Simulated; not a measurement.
Records of electronic-structure calculations.

```
W(100) / 4.5 Å / 1 layer V(100) / 5.5 Å / W(100) under bias
1.0
     3.16480    0.00000    0.00000
     0.00000    3.16480    0.00000
     0.00000    0.00000   68.30720
W V
30 1
Direct
  0.00000 0.00000 0.10248
  0.50000 0.50000 0.12564
  0.00000 0.00000 0.14881
  0.50000 0.50000 0.17198
  0.00000 0.00000 0.19514
  0.50000 0.50000 0.21831
  0.00000 0.00000 0.24147
  0.50000 0.50000 0.26464
  0.00000 0.00000 0.28781
  0.50000 0.50000 0.31097
  0.00000 0.00000 0.33414
  0.50000 0.50000 0.35730
  0.00000 0.00000 0.38047
  0.50000 0.50000 0.40364
  0.00000 0.00000 0.42680
  0.00000 0.00000 0.57320
  0.50000 0.50000 0.59636
  0.00000 0.00000 0.61953
  0.50000 0.50000 0.64270
  0.00000 0.00000 0.66586
  0.50000 0.50000 0.68903
  0.00000 0.00000 0.71219
  0.50000 0.50000 0.73536
  0.00000 0.00000 0.75853
  0.50000 0.50000 0.78169
  0.00000 0.00000 0.80486
  0.50000 0.50000 0.82802
  0.00000 0.00000 0.85119
  0.50000 0.50000 0.87436
  0.00000 0.00000 0.89752
  0.50000 0.50000 0.49268
# method: plane-wave DFT, PBE, PAW files; density and current solved under bias between two reservoirs (Landauer), atoms on ideal sites; PAW set soft_1
# program: unnamed code
# settings of one run: cutoff 420 eV, 6×6×1 k-mesh, Fermi-Dirac occupations, smearing width 0.1 eV, lead face W(100), film V(100), film layers 1, gap left 4.5 Å, gap right 5.5 Å, PAW set soft 1
# cost: 2 runs, 38 min in all on 4 threads of Arm Neoverse V1, shared host (the runs of this entry)
# notes: This run has no spin polarisation, although V can carry a moment. The program’s warnings: xc potential rough in thin density. On every other k-point the current without the probe differs by up to 63 % (at 0.5 V), so these currents give the order of magnitude alone. Spin-orbit coupling is left out, which matters for W.
# conductance at 0 V, with the probe: 6.8e13 S/m²
# current density at 0.5 V, with the probe: 2.93e13 A/m²
# voltage drop at 0.5 V, with the probe: 0.465 V
```

[Logs are printed without paths, hosts, clocks, repeated set-up lines and the standing remarks that a program may print on its own settings, such as how far it seeks lower states.]

[Hosts, paths, dates, database ids (printed as entryN), source tags and the programs' standing remarks are cut or masked in the printed files.]
